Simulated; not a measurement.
# Glassy 58SiO2-42ZnO (mol %) (67 atoms): from LDA to hybrid functionals, part 3 of 3

Aim: see how levels and forces of glassy 58SiO2-42ZnO (mol %) (67 atoms) change from semilocal to hybrid functionals, and at what cost.

Kohn-Sham DFT, PBE, PAW (set soft_2), plane waves.

The cell: 15 Si, 11 Zn and 41 O. The quench rate of 500 K/ps is orders of magnitude faster than experiment. The network of bonds at the start is that of the classical potential that made the cell. Sampling is at Γ alone, for a cell whose shortest periodic width is 10 Å.

So far. Step 7 (Functional PBEsol): Forces differ from the reference by 69 meV/Å r.m.s., 5.0 % of their size; the pressure by -3.4 GPa and the gap by -0.048 eV. Step 8 (Functional B3LYP): Forces differ from the reference by 178 meV/Å r.m.s., 13 % of their size; the pressure by -2.4 GPa and the gap by +2.0 eV. It took 2 min and 18 cycles; the reference's time can't be set against it, since the two runs asked for unlike analyses.

### 10. The reference in detail

With the settings judged, the reference run is read for its physics.

Neighbours are counted within 2.12 Å (O-Si), 2.50 Å (O-Zn).

Length of the force by element and coordination:

```tsv
element	coordination	atoms	mean length of the force (eV/Å)	spread	least	most
O	all	41	2.01	1.05	0.237	4.71
O	2	21	2.27	1.06	0.629	4.71
O	3	19	1.80	0.963	0.237	3.44
O	4	1	0.785	0	0.785	0.785
Si	all	15	3.08	1.08	0.79	4.58
Zn	all	11	1.25	0.380	0.575	2.14
Zn	3	2	1.07	0.111	0.962	1.18
Zn	4	8	1.25	0.418	0.575	2.14
Zn	5	1	1.58	0	1.58	1.58
```

Löwdin charges by element and coordination (they lack the spilled electrons, 0.074 e an atom on average):

```tsv
element	coordination	atoms	mean charge (e)	spread	least	most
O	all	41	-0.912	0.101	-1.23	-0.796
O	2	21	-0.860	0.0819	-1.00	-0.796
O	3	19	-0.953	0.0689	-1.02	-0.820
O	4	1	-1.23	0	-1.23	-1.23
Si	all	15	1.73	0.0297	1.68	1.77
Zn	all	11	1.49	0.0227	1.46	1.53
Zn	3	2	1.48	0.0161	1.46	1.49
Zn	4	8	1.50	0.0241	1.47	1.53
Zn	5	1	1.49	0	1.49	1.49
```

States in the cell by windows of 1 eV, zero at the Fermi level; the larger projections on atomic orbitals stand beside the total:

```tsv
from (eV)	to (eV)	total	O p	Zn d	Si p	O s
-18	-17	24.2	0.2	0.2	3.1	19.7
-17	-16	8.0	0.1	0.1	1.0	6.5
-16	-11	0.0	0.0	0.0	0.0	0.0
-11	-10	2.3	1.5	0.0	0.1	0.1
-10	-9	6.6	4.4	0.1	0.4	0.3
-9	-8	8.1	5.5	0.3	0.7	0.4
-8	-7	15.6	10.4	1.6	1.7	0.5
-7	-6	39.0	18.8	15.6	2.8	0.3
-6	-5	71.5	18.4	49.4	1.9	0.4
-5	-4	52.5	22.1	25.7	1.8	1.0
-4	-3	44.0	31.6	7.8	1.8	1.2
-3	-2	46.8	38.9	4.7	1.2	0.7
-2	-1	44.2	39.0	3.0	0.9	0.4
-1	0	24.4	22.5	1.1	0.3	0.1
0	1	0.9	0.8	0.0	0.0	0.0
1	2	0.0	0.0	0.0	0.0	0.0
2	3	2.0	0.1	0.0	0.0	0.4
3	4	3.7	0.6	0.0	0.2	0.4
4	5	8.1	1.3	0.0	0.5	0.9
```

The curve was stored every 0.10 eV, coarse against its broadening of 0.08 eV, so these counts are rough.

With fixed occupations the program's Fermi level is the highest filled level; weight inside the gap is the broadening of levels at its edges.

Between -21 and -18 eV lie 50 more states.

The levels nearest the highest filled one (over half full), pooled over k-points and spins:

```tsv
level less the highest filled one (eV)	occupation
-0.476	2
-0.430	2
-0.356	2
-0.218	2
-0.0226	2
0	2
2.33	0
3.49	0
3.98	0
4.23	0
4.48	0
4.71	0
```

Valence density in the ac plane at fractional y = 0.089, with atoms of Si and Zn and O within 0.2 Å of it. It is the smooth field of the valence electrons, not physical close to the nuclei.

Ten steps, logarithmic in the rise over the least value, from '_' (0 e/Å³) to '@' (25 e/Å³), each cell a mean:
```
......::----::....__________________________::--==--::
--::::::::::..________________________________..::::::
%%##--......____________________________________..::++
@@%%==..__________________....__________________..::**
**++--..________________..::::......::--::....__....==
::::..__________________..::::....--##%%++::....__....
..____________________............==%%@@##::..________
____________________..----::......::++**==::__________
__________________..--##%%++::......::::..____________
______..__________..--%%@@**::....::....______________
__..::::::..______..::++**==::..::::..________________
__::==++++::..______..::::........::..________________
..--**##**--..____..::----::........__________________
..--++**++::..____..--++==::......____________________
..::------..______..--====::::::....______________....
::........________..::::::::::::::..__________..::----
--::......____________........::........____..::==**++
==::........__________________....::----::....--++##**
--....::::::....________________::==++++--::..--==++++
..__..::--::::........__________::==++++==::__..::--::
______..::::....::::..__________..::------..__........
______......____......____________..........::----::..
______..::::..........____________________..--==++==::
..__..::----::........____________________..--++**++::
```
Columns run along a (9.8 Å), rows up along c (9.8 Å). Atoms in or near the plane, at fractional coordinates: Si at (0.83, 0.15), Si at (0.26, 0.09), Zn at (0.02, 0.85), Zn at (0.71, 0.73), Zn at (0.45, 0.60), O at (0.12, 0.47), O at (0.94, 0.27).

Electrostatic potential energy in the ac plane at fractional y = 0.089, with atoms of Si and Zn and O within 0.2 Å of it. With pseudopotentials it is smooth inside the atoms' cores, unlike the true potential.

Ten even steps from '0' (-39 eV) to '9' (10 eV), each cell a mean:
```
889877888999999999999996578
457888999999999999999999986
114899999999999999999999962
003799999999999999888999851
225899999999999987545899973
668999999999999984102689997
999999999998888873001589999
999999999875458885213699999
999999999841025888667899999
999999999730015899999999999
998889999852237899999999999
984248999987678999999999999
971017999987889999999999999
873138999973588889999999999
766689999974687668999999998
644689999998886568999999977
555789999999987678999998411
577889999999998898889887200
899888889999999996336523324
999877667899999996224000378
999974103689999999765000279
999971000589999999997312589
999973001689999999998764369
999986445799999999999983149
```
Columns run along a (9.8 Å; values clipped at the 3rd and 97th percentile), rows up along c (9.8 Å). Atoms in or near the plane, at fractional coordinates: Si at (0.83, 0.15), Si at (0.26, 0.09), Zn at (0.02, 0.85), Zn at (0.71, 0.73), Zn at (0.45, 0.60), O at (0.12, 0.47), O at (0.94, 0.27).

Mean Löwdin charges: O -0.91, Si +1.73, Zn +1.49 e (they miss 1.1 % of the electrons, so they add up to more than the cell's charge).

### 11. Local order

Bonds and neighbours are counted at the geometry of the runs.

Density 3.19 g/cm³, 13.96 Å³ an atom.

g(r), total and by pair (bins of 0.2 Å):

```tsv
r (Å)	total	O-O	O-Si	O-Zn	Si-Si	Si-Zn	Zn-Zn
1.50	1.71	0.00	6.25	0.00	0.00	0.00	0.00
1.70	2.10	0.00	7.66	0.00	0.00	0.00	0.00
1.90	0.84	0.00	0.00	4.19	0.00	0.00	0.00
2.10	0.71	0.00	0.00	3.54	0.00	0.00	0.00
2.30	0.19	0.00	0.00	0.96	0.00	0.00	0.00
2.50	0.86	2.23	0.00	0.00	0.00	0.00	1.00
2.70	1.51	3.73	0.00	0.23	0.00	0.93	0.00
2.90	0.54	0.53	0.00	0.40	0.75	1.91	2.95
3.10	0.77	0.65	0.31	0.51	4.47	1.62	0.00
3.30	0.93	1.01	0.44	0.29	1.57	2.92	2.87
3.50	1.01	1.27	0.88	0.81	0.00	1.30	1.52
3.70	1.12	0.81	1.50	1.46	0.23	0.82	1.33
3.90	1.09	0.47	1.91	1.64	0.43	0.44	0.39
4.10	1.08	0.61	2.12	0.93	0.39	0.81	0.00
4.30	0.99	0.74	1.12	1.33	1.61	0.49	0.66
4.50	0.92	0.61	0.77	1.64	0.83	1.45	0.31
4.70	1.09	1.32	1.07	0.97	0.90	0.62	0.82
```

Bonds by pair of elements; cutoffs follow the first minimum of g(r), held within bounds set by covalent radii, and pairs that aren't listed don't count as bonded:

```tsv
pair A-B	cutoff (Å)	bonds	mean length (Å)	spread (Å)	shortest (Å)	B about A	A about B
O-Si	2.12	60	1.62	0.058	1.52	1.46	4
O-Zn	2.5	43	2.03	0.116	1.85	1.05	3.91
```

How many atoms have how many bonded neighbours:

```tsv
element	mean	2	3	4	5
O	2.51	21	19	1	0
Si	4	0	0	15	0
Zn	3.91	0	2	8	1
```

Oxygen atoms by the number of network formers (Si, P, Ge, B, Al, As, Ga) bound to them:

```tsv
network formers bound to O	O atoms	per cent
0	1	2.4
1	20	48.8
2	20	48.8
```

Network units: each former by its oxygen neighbours and how many of them bridge to another former:

```tsv
former	O neighbours	bridging O	atoms
Si	4	1	1
Si	4	2	5
Si	4	3	7
Si	4	4	2
```

Rings of the network by King's shortest-path rule, up to 12 atoms, one path for each pair of neighbours; H, halogens, alkali and alkaline-earth atoms are left out, and the last column divides by all other atoms, bonded or not:

```tsv
ring size (atoms)	rings	per network atom
4	8	0.119
6	5	0.075
8	21	0.313
10	26	0.388
12	13	0.194
```

For some of the pairs, g(r) has its first main peak near 2.6 Å (O-O), 1.6 Å (O-Si), 2.0 Å (O-Zn) and 3.1 Å (Si-Si). Counting bonds as in the table, 51 % of O atoms have 2, all Si atoms have 4 and 73 % of Zn atoms have 4 bonded neighbours. Counting bonds to Si alone, not to Zn, 49 % of the oxygens join two of these atoms and 49 % one; 2 % join none. The commonest Si unit has 4 oxygens, 3 of them shared with other formers (7 of 15 atoms). Rings of 10 atoms are the most common (36 % of those counted); sizes run from 4 to 12, where the search stops.

The surroundings of Zn17, which has 3 bonded neighbours where the commonest count for Zn is 4, nearest first, numbered as they follow in the input and with coordinates relative to it.

```tsv
atom	x	y	z	distance (Å)	bonds	Löwdin charge (e)	Fx	Fy	Fz (eV/Å)
Zn17	0.00	0.00	0.00	0.00	3	1.49	0.48	0.36	-0.75
O36	1.32	-1.36	-0.26	1.91	2	-0.99	-2.37	1.76	-1.23
O29	-1.22	-0.60	1.40	1.95	3	-0.98	-1.31	0.64	-1.03
O38	0.22	1.41	-1.56	2.12	3	-0.98	1.65	-0.32	0.40
O58	-0.81	2.16	1.65	2.83	3	-1.00	0.00	-0.23	0.05
O62	-2.22	1.58	-1.08	2.93	2	-0.99	-2.76	-0.15	2.63
Si2	-1.24	1.53	-2.26	3.00	4	1.69	0.71	-0.20	-3.62
O59	0.76	-0.71	2.90	3.08	2	-0.80	4.41	1.21	1.14
Si1	-0.67	-1.18	2.80	3.11	4	1.70	-3.97	-2.24	0.50
Zn23	-2.64	0.74	1.89	3.33	4	1.47	-0.21	-0.83	0.47
Si11	2.41	-2.37	0.12	3.38	4	1.75	0.73	-0.27	0.10
O64	2.72	0.77	1.93	3.43	2	-0.80	-1.27	1.32	0.40
Zn16	-2.31	2.72	0.49	3.60	5	1.49	0.08	1.32	-0.86
O49	-1.61	0.28	-3.34	3.72	2	-0.81	0.27	0.29	0.61
Si9	1.80	0.53	3.27	3.77	4	1.76	-0.28	-0.93	-2.18
Zn25	1.87	2.69	-1.92	3.80	4	1.47	-1.14	-0.15	0.18
O27	3.44	-1.44	0.99	3.86	3	-0.85	0.68	-1.12	0.55
```

The column of bonds counts only the pairs O-Si within 2.12 Å, O-Zn within 2.50 Å; other neighbours, such as metal atoms beside each other in a compound, aren't counted, and periodic images can show an atom twice.

### 12. Summary of results

| Property | Result |
| --- | --- |
| free energy per atom | -1035.1178 eV/atom |
| pressure | 4.551 GPa |
| r.m.s. force component | 1.392 eV/Å |
| gap (highest filled to lowest empty level) | 2.331 eV |
| wall time of the 7 DFT runs | 7.3 min |

What this shows: In order of size, the gap is 2.21 eV (LDA), 2.28 eV (PBEsol), 2.33 eV (PBE), 2.83 eV (r2SCAN), 4.06 eV (HSE06), 4.32 eV (B3LYP) and 4.82 eV (PBE0). Among the changes of functional, dispersion, potentials or spin set against this reference, functional B3LYP moves the forces most, by 178 meV/Å r.m.s. (13 %). The gap changes by +1.73 eV with HSE06.

Filled and empty levels are parted by 2.33 eV (at Γ alone); a semilocal functional tends to put such gaps too low. In a disordered cell it changes from sample to sample, and tail or defect levels can set it. Counting bonds as in the table, 51 % of O atoms have 2, all Si atoms have 4 and 73 % of Zn atoms have 4 bonded neighbours.

**Limits.** The force components of 1.4 eV/Å r.m.s. come partly from thermal motion and partly from the difference between the classical potential and DFT. The stress is far from hydrostatic: its diagonal is 5.6, 2.5, 5.5 GPa, compression counted positive. The pressure of 4.6 GPa is that of one thermal frame, in which the classical model's bond lengths enter as well as the volume, without the kinetic term.

Measured cost of this study's runs, whether or not they are used above (SCF and DOS, Zn11Si15O41, 67 atoms, k-mesh 1×1×1), all on 4 threads of AMD EPYC 7B13 (Zen 3), shared host:

| level | cutoff | wall time |
| --- | --- | --- |
| PBE | 420 eV | 11 s |
| HSE06 | 420 eV | 2.3 min |
| r2SCAN | 500 eV | 24 s |
| LDA | 420 eV | 9.3 s |
| PBE0 | 420 eV | 2.1 min |
| PBEsol | 420 eV | 10 s |
| B3LYP | 420 eV | 2 min |

[Logs are printed without paths, hosts, clocks, repeated set-up lines and the standing remarks that a program may print on its own settings, such as how far it seeks lower states.]

[Hosts, paths, dates, database ids (printed as entryN), source tags and the programs' standing remarks are cut or masked in the printed files.]
